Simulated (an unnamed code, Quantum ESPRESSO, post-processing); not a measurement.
# Calculated records

### 5 layers of LiF(001) between Ag(100) leads: ballistic transmission

The cell holds 27 atoms: 17 Ag, 5 F and 5 Li. Cell: a = 2.934 Å, b = 2.934 Å, c = 46.400 Å, α = 90.0°, β = 90.0°, γ = 90.0°. It derives from LiF. Regions: left lead, 8 atoms (8 Ag); channel, 11 atoms (5 F, 5 Li and 1 Ag); right lead, 8 atoms (8 Ag). The structure is stacked along c, and the current runs across the ab planes.

```yaml
method: plane-wave DFT, PBE, GBRV ultrasoft pseudopotentials (and 3 further levels or steps)
program: Quantum ESPRESSO 7.5, the unnamed code and post-processing
settings_of_one_run: cutoff 40 Ry, smearing, Marzari-Vanderbilt smearing, smearing width 0.01 Ry, SCF threshold 1.00e-7 Ry, gbrv-pbe-1.5 potentials, 8×8×1 k-mesh, mpi ranks 4, pools 4, omp threads 1, 5 layers
notes: This run has no spin polarisation although its electron count is odd. Points with over 2.5 times the mean carry 57 % of T, so the mean leans on few points, and the mesh was not tested. The geometry is as built, not relaxed, and the leads are short. A semilocal barrier gap is too small, so real barriers mostly pass less.
conductance_from_t_at_the_fermi_level_a_cell: 1.2e-7 G₀
conductance_per_area: 1.1e-4 S/μm²
lead_channels_per_spin: 0.92
the_same_conductance_by_dft: 1.2e-7 G₀
```

The junction conducts 1.2e-7 G₀ a cell at the Fermi level (PBE, GBRV ultrasoft). At the Fermi level the junction passes 1.3e-5 % of what the leads offer, the tunnelling regime.

Measured cost of this study's runs, whether or not they are used above (PBE, Li5Ag17F5, 27 atoms), on shared hosts:

| program | run | k-mesh | cutoff | hardware | wall time |
| --- | --- | --- | --- | --- | --- |
| unnamed code | SCF and transmission | 8×8×1 | 420 eV | 4 threads of Intel Xeon Platinum 8259CL at 2.50GHz (Skylake/Cascade Lake) | 37 s |

Each time is that of one step. Some steps read the files of earlier runs, which need not all be listed here.

[Logs are printed without paths, hosts, clocks, repeated set-up lines and the standing remarks that a program may print on its own settings, such as how far it seeks lower states.]

[Hosts, paths, dates, database ids (printed as entryN), source tags and the programs' standing remarks are cut or masked in the printed files.]

[Maps of the electrostatic potential energy from the unnamed code leave out the sawtooth potential of an applied field or a dipole correction, so their vacuum need not be flat; planar profiles and work functions include it.]
